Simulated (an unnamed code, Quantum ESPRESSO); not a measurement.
**TaC (rock salt): bulk modulus from a few volumes**

How stiff is rock salt TaC under hydrostatic load? Each row relaxes cell and atoms at a set pressure. The phase is followed to these pressures whether or not it stays the stable one.

Calculated with Quantum ESPRESSO 7.5, PBEsol, GBRV 1.5 ultrasoft potentials, cutoff 680 eV, Fermi–Dirac smearing 0.05 eV, k-mesh 17×17×17, no spin polarisation, no spin-orbit coupling.

Reference cell, relaxed at zero pressure with PBEsol (Fm-3m): a = 3.1390 Å, b = 3.1390 Å, c = 3.1390 Å, α = 60.00°, β = 60.00°, γ = 60.00°.

```csv
atom,x,y,z
Ta,0.0000,0.0000,0.0000
C,0.5000,0.5000,0.5000
```

| V (Å³/atom) | V/V0 | P (GPa) | E − E0 (meV/atom) |
| --- | --- | --- | --- |
| 11.0639 | 1.0118 | −3.966 | 1.4 |
| 10.7830 | 0.9861 | 4.960 | 2.6 |
| 10.6419 | 0.9732 | 9.915 | 9.3 |
| 10.5088 | 0.9610 | 14.901 | 19.9 |
| 10.1544 | 0.9286 | 29.826 | 69.5 |

V0 = 10.9350 Å³ an atom, where the residual pressure P0 is −0.018 GPa. **Question.** Fit the Birch–Murnaghan law and give the pressure and the energy at V = 10.3842 Å³ an atom, a row left out above.

With the Eulerian strain f = ½[(V0/V)^(2/3) − 1] and F = (P − P0)/[3f(1 + 2f)^(5/2)], the third-order law is the line F = B0 + (3/2) B0 (B′ − 4) f.

```csv
f,F (GPa)
0.02531,347.45
0.01343,346.57
0.00914,346.25
0.00469,345.81
−0.00389,344.88
```

A straight line through the 5 rows: the means are 0.009736 for f and 346.19 for F, Σ(Δx)² = 0.0004677 and ΣΔxΔy = 0.04076, so the slope is 0.04076/0.0004677 = 87.151 and the intercept 346.19 − (87.151)(0.009736) = 345.34.

Hence B0 = 345.3 GPa and B′ = 4 + (87.2)/(1.5 × 345.3) = 4.17. For the withheld volume f = 0.01753, F = 346.87 GPa and P = 19.86 GPa. The run itself gives 19.87 GPa, so the estimate misses by 0.01 GPa, a rounding's worth.

Integrating the same law gives E − E0 = (9/2) B0 V0 f²[1 + (B′ − 4) f] + P0(V0 − V), with 1 GPa Å³ = 6.2415 meV: 32.6 meV an atom. The run itself gives 33.6 meV, so the estimate misses by 1.0 meV; the fitted rows themselves lie up to 1.4 meV off the law.

The same fit over all rows at other levels or in other programs gives B0 = 345 GPa with PBEsol (unnamed code).

Measured cost of this study's runs, whether or not they are used above (cell relaxation, PBEsol, TaC, 2 atoms, k-mesh 17×17×17), on shared hosts:

| program | cutoff | hardware | runs | wall time |
| --- | --- | --- | --- | --- |
| unnamed code | 600 eV | 4 threads of Arm Neoverse V1 | 8 | 4.2 to 8.3 s each |

[Logs are printed without paths, hosts, clocks, repeated set-up lines and the standing remarks that a program may print on its own settings, such as how far it seeks lower states.]
